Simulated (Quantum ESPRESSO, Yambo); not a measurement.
Planning a run of Quantum ESPRESSO 7.5 on CdBr2 (1T monolayer). The input:

```
&control
  calculation = 'scf'
  prefix = 'x'
  outdir = 'o'
  pseudo_dir = 'pseudo'
/
&system
  ibrav = 0
  nat = 3
  ntyp = 2
  ecutwfc = 94.0
  nbnd = 32
  force_symmorphic = .true.
/
&electrons
  conv_thr = 1e-10
  electron_maxstep = 80
  mixing_beta = 0.5
/
ATOMIC_SPECIES
  Cd 112.41 Cd.upf
  Br 79.904 Br.upf
CELL_PARAMETERS angstrom
  4.0655817276 0.0000000001 0.0000000000
  -2.0327908639 3.5208970573 0.0000000000
  0.0000000000 0.0000000000 15.0000000000
ATOMIC_POSITIONS crystal
  Cd 0.0000000000 0.0000000000 0.5000000000
  Br 0.3333333333 0.6666666667 0.6043317841
  Br 0.6666666667 0.3333333333 0.3956682159
K_POINTS automatic
  9 9 1 0 0 0
```

```sh
OMP_NUM_THREADS=1 mpirun -n 8 pw.x -nk 8 -in pw.in > pw.out
```

Question: Estimate wall time and host memory on 8 MPI ranks of Arm Neoverse V2, shared host.

It took 30 s; on shared hardware allow 15 s to 61 s. Peak host memory was 1.6 GiB.

[Paths, hosts, dates, memory and timing lines, banners, echoed tables and standing remarks are left out of the program output.]

[Logs are printed without paths, hosts, clocks, repeated set-up lines and the standing remarks that a program may print on its own settings, such as how far it seeks lower states.]

[Runs of the session that timed out or met a known fault of the program may be left out.]

[Hosts, paths, dates, database ids (printed as entryN), source tags and the programs' standing remarks are cut or masked in the printed files.]
